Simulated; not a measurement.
```xyz
6
Lattice="4.137 0.000 0.000 -2.068 3.583 0.000 0.000 0.000 26.962" Properties=species:S:1:pos:R:3 subject="Simulated STM of 1T-BiSeBr, 2 layers, AA" method="plane-wave DFT, r2SCAN-D4, built-in PAW; Tersoff-Hamann images (and 1 further level or step)" program="unnamed code" settings_of_one_run="cutoff 500 eV, 18×18×1 k-mesh, smearing width 0.05 eV, surface 1T-BiSeBr, 2 layers, AA, biases (-0.8, -2, -3, 0.8, 2, 3) V, heights (2.5, 4) Å" cost="4 runs, 10 min in all on 4 threads of Arm Neoverse N1, shared host (the runs of this entry)" notes="The program’s warnings: xc potential rough in thin density. Spin-orbit coupling is left out, which matters for the bands of elements this heavy." filled_states_sample_bias_minus_2_v_setpoint_the_mean_density_at_2p5_a="corrugation 0.89 Å, highest over Se" filled_states_sample_bias_minus_2_v_setpoint_the_mean_density_at_4_a="corrugation 0.37 Å, highest over Se" filled_states_sample_bias_minus_3_v_setpoint_the_mean_density_at_2p5_a="corrugation 0.78 Å, highest over Se" filled_states_sample_bias_minus_3_v_setpoint_the_mean_density_at_4_a="corrugation 0.34 Å, highest over Se" empty_states_sample_bias_plus_0p8_v_setpoint_the_mean_density_at_4_a="corrugation 0.31 Å, highest over Bi" empty_states_sample_bias_plus_2_v_setpoint_the_mean_density_at_2p5_a="corrugation 0.39 Å, highest over Se" empty_states_sample_bias_plus_2_v_setpoint_the_mean_density_at_4_a="corrugation 0.18 Å, highest over Se" empty_states_sample_bias_plus_3_v_setpoint_the_mean_density_at_2p5_a="corrugation 0.56 Å, highest over Se" empty_states_sample_bias_plus_3_v_setpoint_the_mean_density_at_4_a="corrugation 0.21 Å, highest over Se"
Br    2.068    1.194    8.500
Bi    0.000    0.000   10.411
Se    0.000    2.388   11.955
Br    2.068    1.194   15.008
Bi    0.000    0.000   16.919
Se    0.000    2.388   18.462
```

[Logs are printed without paths, hosts, clocks, repeated set-up lines and the standing remarks that a program may print on its own settings, such as how far it seeks lower states.]

[Hosts, paths, dates, database ids (printed as entryN), source tags and the programs' standing remarks are cut or masked in the printed files.]
